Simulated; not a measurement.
# Simulated STM of Al(311), part 2 of 3

Wanted: filled- and empty-state images of Al(311).

Plane-wave DFT, PBE-D3(BJ), built-in PAW (the session's first sound run).

So far, work function, upper face (eV): step 2 (relaxation) 4.23.

## Step 3: Band densities for the images

This step: plane-wave DFT, PBE-D3(BJ), built-in PAW; Tersoff-Hamann images.

In the Tersoff-Hamann model the current follows the density of the states between the Fermi level and the bias, at the tip's place. That density is a faint tail, so the mesh is dense, empty bands are added and converged tightly, and narrow windows give the spectrum.

File input.yaml:

```yaml
crystal:
  lattice:
    - [2.86378246, 0.0, 0.0]
    - [-1.43189123, 4.74904596, 0.0]
    - [0.0, 0.0, 25.5478466188]
  atoms:
    - { symbol: Al, position: [0.81818182, 0.63636364, 0.3327090587] }
    - { symbol: Al, position: [0.09090909, 0.18181818, 0.3805064705] }
    - { symbol: Al, position: [0.3601243428, 0.7224470556, 0.4299445669] }
    - { symbol: Al, position: [0.6299813509, 0.2613322034, 0.4745020734] }
    - { symbol: Al, position: [0.8967356263, 0.8010348896, 0.5249038654] }
    - { symbol: Al, position: [0.1663136441, 0.3400578635, 0.5676567471] }
    - { symbol: Al, position: [0.4349345634, 0.879251571, 0.6214130345] }
    - { symbol: Al, position: [0.7045960744, 0.4191219856, 0.6617778731] }
kpoints:
  mp_grid: { grid: [22, 14, 1] }
hamiltonian:
  xc: pbe
  dispersion: d3bj
scf:
  occupations: { method: fermi_dirac, width: 0.05 }
  convergence: { dr2_threshold: 1.0e-09 }
  n_extra_bands: 18
efield:
  axis: 3
  dipole_correction: true
  ramp_position: 0.97
  ramp_width: 0.06
output:
  band_densities:
    - { e_range: [-0.2, 0] }
    - { e_range: [-0.7, 0] }
    - { e_range: [-1.5, 0] }
    - { e_range: [0, 0.2] }
    - { e_range: [0, 0.7] }
    - { e_range: [0, 1.5] }
    - { e_range: [-2.0, -1.8] }
    - { e_range: [-1.8, -1.6] }
    - { e_range: [-1.6, -1.4] }
    - { e_range: [-1.4, -1.2] }
    - { e_range: [-1.2, -1.0] }
    - { e_range: [-1.0, -0.8] }
    - { e_range: [-0.8, -0.6] }
    - { e_range: [-0.6, -0.4] }
    - { e_range: [-0.4, -0.2] }
    - { e_range: [0.2, 0.4] }
    - { e_range: [0.4, 0.6] }
    - { e_range: [0.6, 0.8] }
    - { e_range: [0.8, 1.0] }
    - { e_range: [1.0, 1.2] }
    - { e_range: [1.2, 1.4] }
    - { e_range: [1.4, 1.6] }
    - { e_range: [1.6, 1.8] }
    - { e_range: [1.8, 2.0] }
  band_residual_tolerance: 0.0001
  dos: { projected: true, e_range: [-5, 4] }
  write_potential: true
  write_density: true
  volumetric_format: npy
```

Command:

```
$ dft run input.yaml --threads 2 --pin off --max-ram 3072MiB --backend cpu --events-out ev --progress --plain --runs-dir out
```

Numbers of over 12 decimals in the logs are rounded to 6 here.

The log of the run:

```text
[...]
Crystal: 8 atoms, lattice volume = 347.457 Å³
Basis set: ecut = 420 eV, 6815 PW (Γ)
Bands: 30, of which v1, the nominal top of the filled ones, is band 12 counted from 1 (11 counted from 0)
Symmetry: 1 space group operations
[...]
k-points: 156 of 308 (time reversal used)
[...]
SCF iter   1: F=—  HF=-4300.404153 eV  |F-HF|=—  |Δ(HF+E_count)|=         —  Δρ=8.88e-4  dr2=8.13e-3  ethr=1.77e-3  p=-0.000 e·Å  D=-1.40e-4 V/Å  ΔV_dip=0.00 eV  dr2_dipole=1.18e-3  V_vac-E_F(+/−)=4.08/4.08 eV  ⟨swp⟩=8.5  Hψ=29419  notcnv=0  defer=732
[...]
SCF iter   7: F=-4300.404884 eV  HF=-4300.404884 eV  |F-HF|=1.64e-11  |Δ(HF+E_count)|=   4.48e-9  Δρ=2.50e-7  dr2=7.08e-10  ethr=4.17e-12  p=-0.001 e·Å  D=-2.71e-4 V/Å  ΔV_dip=0.01 eV  dr2_dipole=2.78e-12  V_vac-E_F(+/−)=4.24/4.23 eV  ⟨swp⟩=22.9  Hψ=38326  notcnv=0
SCF 1 converged in 7 iterations: F = -4300.404884 eV  dr2 = 7.08e-10
[...]
WARN: The output density's exchange-correlation potential varies sharply where the density is thin. Do not read a vacuum level from v_tot or v_xc, or from such a field of the output density. On a cell that repeats whose density bears no net charge and no dipole along the vacuum's axis use v_es (v_loc + v_h of the components); under efield.dipole_correction with no amplitude use v_es + v_field, which holds any externa [...]
SCF converged after 7 iterations
Free energy (F): -4300.404884 eV
[...]
Internal energy: -4300.376150 eV  (E = F + TS)
E sigma→0 (E₀):  -4300.390517 eV
Entropy (-TS):   -0.028735 eV (-3.592 meV/atom)
Fermi energy:    0.429106 eV
Dipole field:    D = -0.000272 V/Å  (p = -0.000523 e·Å, saw-weighted, corrected)
Work function:   Φ+ = 4.2354 eV   Φ− = 4.2284 eV
[...]
--- Band table (eV; the first three rows and the last of 156) ---
  k-point 0: bands = [... 8 lower, -2.7846, -1.3195, -1.1895, -1.1081, 0.3232, 0.8606, 1.5211, 3.1219, ... 14 higher]
  k-point 1: bands = [... 8 lower, -2.1689, -1.7889, -1.1845, -0.4568, -0.0133, 1.0427, 1.7567, 2.7114, ... 14 higher]
  k-point 2: bands = [... 8 lower, -1.9945, -1.2884, -1.0161, -0.6607, 0.6458, 1.0199, 1.8553, 2.8827, ... 14 higher]
  k-point 155: bands = [... 8 lower, -1.7298, -1.1003, -0.8942, -0.8308, 0.2200, 0.4315, 1.2905, 1.3895, ... 14 higher]
--- Band densities, each state counted as filled ---
  window                                       electrons  max residual (eV)  cut levels
  e_range: [-0.2, 0]                            0.720779             1.2e-5           0
  e_range: [-0.7, 0]                            2.493506             1.2e-5           0
  e_range: [-1.5, 0]                            5.285714             1.2e-5           0
  e_range: [0, 0.2]                             0.714286             4.7e-5           0
  e_range: [0, 0.7]                             2.383117             5.0e-5           0
  e_range: [0, 1.5]                             5.720779             5.0e-5           0
  e_range: [-2, -1.8]                           0.707792             5.3e-6           0
  e_range: [-1.8, -1.6]                         0.610390             5.9e-6           0
  e_range: [-1.6, -1.4]                         0.655844             5.8e-6           0
  e_range: [-1.4, -1.2]                         0.766234             6.0e-6           0
  e_range: [-1.2, -1]                           0.701299             6.6e-6           0
  e_range: [-1, -0.8]                           0.753247             7.5e-6           0
  e_range: [-0.8, -0.6]                         0.506494             6.8e-6           0
  e_range: [-0.6, -0.4]                         0.714286             7.4e-6           0
  e_range: [-0.4, -0.2]                         0.798701             7.4e-6           0
  e_range: [0.2, 0.4]                           0.545455             5.0e-5           0
  e_range: [0.4, 0.6]                           0.733766             4.4e-5           0
  e_range: [0.6, 0.8]                           0.740260             3.4e-5           0
  e_range: [0.8, 1]                             0.883117             3.4e-5           0
  e_range: [1, 1.2]                             0.714286             3.5e-5           0
  e_range: [1.2, 1.4]                           0.857143             3.5e-5           0
  e_range: [1.4, 1.6]                           0.831169             3.2e-5           0
  e_range: [1.6, 1.8]                           0.824675             3.4e-5           0
  e_range: [1.8, 2]                             0.629870             3.1e-5           0
```

It took 91 s on 2 threads of Arm Neoverse V2, shared host; peak memory 1.9 GiB; 3 min of CPU time.

This step gave:

- energy at zero smearing: -4300.3905 eV
- work function, upper face: 4.235 eV
- dipole along the normal: -5.23e-4 e·Å
- decay constant at -0.2 V: 1.138 Å⁻¹
- decay constant at -0.7 V: 1.182 Å⁻¹
- decay constant at -1.5 V: 1.203 Å⁻¹
- decay constant at +0.2 V: 1.174 Å⁻¹
- decay constant at +0.7 V: 1.059 Å⁻¹
- decay constant at +1.5 V: 0.9652 Å⁻¹

Tip height over the top atom over a1 and a2. Constant current at the density 6.843e-04 e/Å^3, sample bias +0.7 V.

Ten even steps from '0' (1.79 Å) to '9' (2.82 Å):
```
00001111111111100000
11111111111111111111
33333322222233333333
54444444444444445555
66665555555566666666
77776666667777777777
88887777778888888888
98888888888999999999
99988888999999999999
99888889999999999999
98888888999999999999
88878888889999999988
77777777888888888877
65556666777777777666
44444455566666655544
22222334444444443332
00011222233332221110
00000111122211110000
```
Columns: a1 from 0 to 0.95; rows upwards: a2 from 0 to 0.944.

Tip height over the top atom over a1 and a2. Constant current at the density 1.925e-04 e/Å^3, sample bias -0.2 V.

Values in Å, 12 rows by 16 columns, each cell a mean:
```
1.91 1.92 1.94 1.96 1.98 1.99 2.00 2.01 2.00 1.99 1.98 1.97 1.95 1.93 1.92 1.91
2.06 2.07 2.07 2.07 2.07 2.08 2.08 2.08 2.08 2.08 2.08 2.07 2.07 2.07 2.07 2.06
2.32 2.31 2.30 2.29 2.28 2.28 2.28 2.28 2.29 2.30 2.31 2.32 2.32 2.33 2.33 2.32
2.49 2.48 2.47 2.46 2.45 2.45 2.45 2.46 2.47 2.48 2.49 2.51 2.51 2.52 2.51 2.51
2.65 2.64 2.62 2.61 2.61 2.61 2.61 2.63 2.64 2.66 2.67 2.68 2.68 2.68 2.68 2.67
2.72 2.70 2.69 2.68 2.68 2.69 2.70 2.71 2.73 2.74 2.75 2.76 2.76 2.76 2.75 2.74
2.73 2.72 2.71 2.70 2.70 2.71 2.73 2.75 2.76 2.78 2.78 2.79 2.79 2.78 2.77 2.75
2.68 2.67 2.66 2.66 2.67 2.68 2.70 2.72 2.74 2.75 2.75 2.75 2.75 2.73 2.72 2.70
2.54 2.53 2.53 2.53 2.55 2.57 2.59 2.61 2.63 2.64 2.64 2.64 2.62 2.60 2.58 2.56
2.36 2.36 2.36 2.37 2.40 2.43 2.45 2.47 2.49 2.49 2.49 2.48 2.46 2.44 2.41 2.39
2.09 2.09 2.11 2.13 2.17 2.20 2.23 2.25 2.26 2.26 2.25 2.23 2.20 2.16 2.13 2.11
1.91 1.93 1.95 1.98 2.02 2.05 2.07 2.08 2.08 2.08 2.06 2.04 2.00 1.97 1.94 1.92
```
Columns: a1 from 0 to 0.95; rows upwards: a2 from 0 to 0.944.

Tip height over the top atom over a1 and a2. Constant current at the density 5.650e-04 e/Å^3, sample bias -0.7 V.

Values in Å, 12 rows by 16 columns, each cell a mean:
```
1.92 1.93 1.95 1.97 1.99 2.00 2.01 2.02 2.01 2.01 1.99 1.98 1.96 1.94 1.93 1.92
2.06 2.06 2.06 2.06 2.06 2.07 2.07 2.07 2.07 2.07 2.07 2.07 2.07 2.07 2.06 2.06
2.31 2.30 2.29 2.28 2.26 2.26 2.26 2.26 2.27 2.28 2.29 2.31 2.32 2.32 2.32 2.32
2.49 2.47 2.46 2.44 2.43 2.43 2.43 2.44 2.45 2.47 2.48 2.50 2.51 2.51 2.51 2.50
2.64 2.63 2.61 2.60 2.59 2.59 2.60 2.61 2.63 2.65 2.66 2.67 2.68 2.68 2.67 2.66
2.71 2.69 2.68 2.67 2.67 2.67 2.68 2.70 2.72 2.73 2.74 2.75 2.76 2.75 2.74 2.73
2.72 2.71 2.70 2.69 2.69 2.70 2.72 2.74 2.76 2.77 2.78 2.78 2.78 2.77 2.76 2.75
2.68 2.66 2.65 2.65 2.66 2.68 2.69 2.71 2.73 2.75 2.75 2.75 2.75 2.73 2.72 2.70
2.55 2.53 2.53 2.54 2.55 2.58 2.60 2.62 2.64 2.65 2.65 2.64 2.63 2.61 2.59 2.57
2.38 2.37 2.37 2.39 2.42 2.44 2.47 2.49 2.51 2.51 2.51 2.50 2.48 2.46 2.43 2.40
2.12 2.12 2.14 2.16 2.20 2.23 2.26 2.28 2.29 2.29 2.28 2.26 2.23 2.20 2.17 2.14
1.95 1.96 1.98 2.01 2.05 2.08 2.10 2.12 2.12 2.11 2.10 2.08 2.04 2.01 1.98 1.96
```
Columns: a1 from 0 to 0.95; rows upwards: a2 from 0 to 0.944.

Tip height over the top atom over a1 and a2. Constant current at the density 1.257e-03 e/Å^3, sample bias -1.5 V.

Ten even steps from '0' (1.92 Å) to '9' (2.78 Å):
```
00000000111100000000
00000000000000000000
11100000000000111111
22222222222222222222
44443333333444444444
66555555555566666666
77776666677777777777
88877777888888888888
98888888889999999999
99998899999999999999
99999999999999999999
98888889999999999999
88888888889999998888
77777777888888888777
66666666677777766666
44444455555555555444
22223333344443333322
11111122222222211111
```
Columns: a1 from 0 to 0.95; rows upwards: a2 from 0 to 0.944.

Density over a1 and a2. Constant height 4 Å over the top atom, sample bias +0.7 V.

Ten even steps from '_' (1.70 × 1e-5 e/Å³) to '@' (4.34 × 1e-5 e/Å³):
```
________________________________________
________________________________________
........................................
--------::::::::::::::::::--------------
========================================
******++++++++++++++++******************
############################%%%%%%%%%%##
%%%%%%%%%%%%%%%%%%%%%%%%%%@@@@@@@@@@@@@@
@@@@%%%%%%%%%%%%%%@@@@@@@@@@@@@@@@@@@@@@
@@%%%%%%%%%%%%%%%%@@@@@@@@@@@@@@@@@@@@@@
%%%%%%######%%%%%%%%%%@@@@@@@@@@@@@@%%%%
##**********############%%%%%%%%########
++++++++++++++++++******************++++
------------==========================--
::::::::::::::::::::--------::::::::::::
........................................
________________________________________
________________________________________
```
Columns: a1 from 0 to 0.95; rows upwards: a2 from 0 to 0.944.

The local density of states 4 A over the top atom by energy, zero at the Fermi level; values in e/(Å³ eV):

```tsv
energy (eV)	mean over the cell	over Al (atom 8)
-1.90	5.0e-6	8.1e-6
-1.70	1.2e-5	1.8e-5
-1.50	2.2e-5	3.3e-5
-1.30	3.2e-5	4.8e-5
-1.10	1.9e-5	2.9e-5
-0.90	1.9e-5	2.8e-5
-0.70	1.5e-5	2.2e-5
-0.50	1.8e-5	2.7e-5
-0.30	3.3e-5	5.4e-5
-0.10	3.4e-5	5.2e-5
0.10	3.0e-5	4.7e-5
0.30	1.9e-5	3.0e-5
0.50	4.1e-5	6.2e-5
0.70	8.3e-5	1.2e-4
0.90	5.8e-5	8.6e-5
1.10	7.6e-5	1.0e-4
1.30	2.1e-4	2.8e-4
1.50	1.5e-4	1.9e-4
1.70	1.1e-4	1.4e-4
1.90	1.1e-4	1.5e-4
```

States from 0 to 1.5 eV. Table of planar mean of the window's density by height over the top atom:

```tsv
height over the top atom (Å)	planar mean of the window's density (e/Å³)
1.50	0.0132
1.75	0.00869
2.00	0.00556
2.25	0.00351
2.50	0.00220
2.75	0.00138
3.00	8.6e-4
3.25	5.3e-4
3.50	3.3e-4
3.75	2.0e-4
4.00	1.3e-4
4.25	7.8e-5
4.50	4.8e-5
4.75	2.9e-5
5.00	1.8e-5
5.25	1.1e-5
5.50	6.8e-6
5.75	4.2e-6
6.00	2.6e-6
6.25	1.6e-6
6.50	1.0e-6
6.75	6.4e-7
7.00	4.1e-7
```

Projected DOS per atom over height of the atomic layer and energy from the Fermi level. Layers: Al Al Al Al Al Al Al Al from below.

Ten even steps from '_' (0.258 states/eV) to '@' (0.668 states/eV), each cell a mean:
```
**====----====++
@@**++====++**@@
##==--------++++
%%**========**##
##==::----::==**
##------------**
@@====--======@@
##====------==##
**--::::::::--++
**--::::::::--++
##====----====##
**........::..++
%%==--------==%%
##::::....::::**
----..::--..----
--::........::--
++==::----::==++
--::..::::..--::
..::..::::..::..
....__....__::..
__..____..__..__
..............__
```
Columns: height of the atomic layer (Å) from 8.5 to 16.9 (not evenly spaced); rows upwards: energy from the Fermi level (eV) from -4.97 to 3.92.

Band density in the ca plane at fractional y = 0.182, with atoms of Al within 0.2 Å of it.

Values in units of 1e-3 Å⁻³, 5 rows by 16 columns, each cell a mean:
```
0.1 0.7 3.5 6.2 5.8 6.3 4.9 4.9 4.4 4.1 3.6 4.0 1.8 0.3 0.0 0.0
0.1 0.7 2.8 6.0 5.9 5.5 3.0 4.8 3.3 3.6 5.2 6.4 2.5 0.4 0.0 0.0
0.1 0.7 2.9 6.4 6.2 5.6 3.3 4.7 3.5 3.8 5.0 6.1 2.4 0.4 0.0 0.0
0.1 0.7 3.7 5.9 5.4 6.2 4.8 4.5 4.6 4.3 3.3 3.5 1.6 0.3 0.0 0.0
0.1 0.7 4.0 4.5 4.0 6.2 4.3 4.4 4.6 4.3 2.6 2.6 1.3 0.3 0.0 0.0
```
Columns run along c (16.0 Å, from fractional 0.23 to 0.86 of the cell), rows up along a (2.9 Å). Atoms in or near the plane, at fractional coordinates: Al at (0.38, 0.09).

Band density in the ca plane at fractional y = 0.182, with atoms of Al within 0.2 Å of it.

Ten steps, logarithmic in the rise over the least value, from '0' (0.00 × 1e-2 Å⁻³) to '9' (2.65 × 1e-2 Å⁻³), each cell a mean:
```
11234678998899999999999999988888876532100000
11234578899999999889988888888999886542100000
11234567899999998789988888889999987542100000
11234567899999998789988888889999987542100000
11234578999999999889988888888999987542100000
11234678998899999999999999988888876532100000
11234678986689998888899999988777766432100000
11235678986689998888899999988777766432100000
```
Columns run along c (16.0 Å, from fractional 0.23 to 0.86 of the cell), rows up along a (2.9 Å). Atoms in or near the plane, at fractional coordinates: Al at (0.38, 0.09).

Band density in the ca plane at fractional y = 0.182, with atoms of Al within 0.2 Å of it.

Ten steps, logarithmic in the rise over the least value, from '0' (0.000 Å⁻³) to '9' (0.058 Å⁻³), each cell a mean:
```
11234578998889999889999999988888876542100000
11234567899999999889988888888999987643100000
11234567899988998778988888889999987643100000
11234567899988998778988888889999987643100000
11234567899999999889988888888999987643100000
11234578998889999889999999988888876542100000
11234578986689998888999999987778876542100000
11234578986689998888999999987778876542100000
```
Columns run along c (16.0 Å, from fractional 0.23 to 0.86 of the cell), rows up along a (2.9 Å). Atoms in or near the plane, at fractional coordinates: Al at (0.38, 0.09).

By hand: a state at energy E under a flat barrier decays with κ = 0.512 √(barrier in eV) Å⁻¹. For the window at +0.2 V the mean barrier is 4.24 − (+0.10) = 4.14 eV, so κ = 1.04 Å⁻¹ for states at the zone centre; the fit gives 1.17 Å⁻¹. It is larger, as for states with momentum along the surface, which decay faster.

Over the biases and setpoints the corrugation runs from 0.39 to 1.0 Å.

(Part 2 of 3 ends here.)

[Logs are printed without paths, hosts, clocks, repeated set-up lines and the standing remarks that a program may print on its own settings, such as how far it seeks lower states.]

[Hosts, paths, dates, database ids (printed as entryN), source tags and the programs' standing remarks are cut or masked in the printed files.]
